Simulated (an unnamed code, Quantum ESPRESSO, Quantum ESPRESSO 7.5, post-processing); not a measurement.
# Conductance against width: a Al chain with one bond drawn out

Aim: how the conductance falls as the barrier grows, for a Al chain with one bond drawn out.

Calculated with Quantum ESPRESSO 7.5; plane-wave DFT, LDA, GBRV ultrasoft pseudopotentials (cross-check by the unnamed code with PAW datasets).

## Step 1: Starting point

The cell holds 12 atoms: 12 Al. Cell: a = 7.500 Å, b = 7.500 Å, c = 29.100 Å, α = 90.0°, β = 90.0°, γ = 90.0°. Regions: left lead, 6 atoms (6 Al); right lead, 6 atoms (6 Al). Vacuum lies along a and b. The structure is stacked along c, and the current runs across the ab planes.

## Step 2: SCF with pw.x, 0.3 Å

One periodic cell holds a stretch of lead, the junction and more lead; the atoms stay as built.

Contents of j0.scf.in:

```
&control
  prefix = 'j0.scf'
  outdir = './out'
  pseudo_dir = './pseudo'
  calculation = 'scf'
  tprnfor = .true.
/
&system
  ibrav = 0
  nat = 12
  ntyp = 1
  ecutwfc = 34
  ecutrho = 170
  occupations = 'smearing'
  smearing = 'mv'
  degauss = 0.01
/
&electrons
  conv_thr = 1e-07
  mixing_beta = 0.25
  electron_maxstep = 120
  mixing_mode = 'local-TF'
/
ATOMIC_SPECIES
  Al  26.9815  al_lda_v1.uspp.F.UPF
CELL_PARAMETERS angstrom
  7.50000000000000 0.00000000000000 0.00000000000000
  0.00000000000000 7.50000000000000 0.00000000000000
  0.00000000000000 0.00000000000000 29.10000000000000
ATOMIC_POSITIONS crystal
  Al  0.500000000000 0.500000000000 0.000000000000
  Al  0.500000000000 0.500000000000 0.082474226804
  Al  0.500000000000 0.500000000000 0.164948453608
  Al  0.500000000000 0.500000000000 0.247422680412
  Al  0.500000000000 0.500000000000 0.329896907216
  Al  0.500000000000 0.500000000000 0.412371134021
  Al  0.500000000000 0.500000000000 0.505154639175
  Al  0.500000000000 0.500000000000 0.587628865979
  Al  0.500000000000 0.500000000000 0.670103092784
  Al  0.500000000000 0.500000000000 0.752577319588
  Al  0.500000000000 0.500000000000 0.835051546392
  Al  0.500000000000 0.500000000000 0.917525773196
K_POINTS automatic
  1 1 3 0 0 0
```

On the command line:

```bash
$ OMP_NUM_THREADS=1 mpirun -n 4 pw.x -nk 1 -in j0.scf.in > j0.scf.out
```

The runs that follow: transmission with pwcond.x, 0.3 Å; cross-check with the unnamed code, 0.3 Å; SCF with pw.x, 0.8 Å; transmission with pwcond.x, 0.8 Å; the same in the unnamed code, 0.8 Å; ground state, 1.4 Å; the open system, 1.4 Å; the same in the unnamed code, 1.4 Å; SCF with pw.x, 2.2 Å; transmission with pwcond.x, 2.2 Å; cross-check with the unnamed code, 2.2 Å; the series side by side; A check by hand. Settings of the main run: cutoff 34 Ry, smearing, Marzari-Vanderbilt smearing, smearing width 0.01 Ry, SCF threshold 1.00e-7 Ry, gbrv-lda-1.5 potentials, 1×1×3 k-mesh, mpi ranks 4, pools 1, omp threads 1, barrier 0.3 Å.

**Question.** What will these runs give for the conductance a cell at 0.3 Å and conductance a cell at 2.2 Å?

The conductance goes from 1.94 G₀ at 0.3 Å to 0.0311 G₀ at 2.2 Å (LDA, GBRV ultrasoft). Interval by interval ln T falls by 0.47, 2.03 and 3.35 per Å: the decay still steepens, so it isn't yet a plain exponential. The last interval gives κ = 1.68 1/Å in T ∝ exp(−2κd), an apparent barrier of (κ/0.512)² = 10.7 eV, while the decay still steepens.

```
conductance a cell at 0.3 Å               : 1.94 G₀
conductance a cell at 0.8 Å               : 1.54 G₀
conductance a cell at 1.4 Å               : 0.455 G₀
conductance a cell at 2.2 Å               : 0.0311 G₀
fall of ln T per Å over the last interval : 3.35
```

The unnamed code follows the series within a factor of 1.36. The geometries are as built, not relaxed, and the leads are short. Semilocal functionals lack the image potential in a vacuum gap.

Wall times in the study that this comes from, which may hold more runs than are used here (LDA, Al, 12 atoms), on shared hosts:

| program | run | k-mesh | cutoff | hardware | runs | wall time |
| --- | --- | --- | --- | --- | --- | --- |
| unnamed code | SCF and transmission | 1×1×4 | 420 eV | 4 threads of Arm Neoverse V1 | 4 | 23 to 33 s each |

Each time is that of one step. Some steps read the files of earlier runs, which need not all be listed here.

[Logs are printed without paths, hosts, clocks, repeated set-up lines and the standing remarks that a program may print on its own settings, such as how far it seeks lower states.]

[Hosts, paths, dates, database ids (printed as entryN), source tags and the programs' standing remarks are cut or masked in the printed files.]

[Maps of the electrostatic potential energy from the unnamed code leave out the sawtooth potential of an applied field or a dipole correction, so their vacuum need not be flat; planar profiles and work functions include it.]
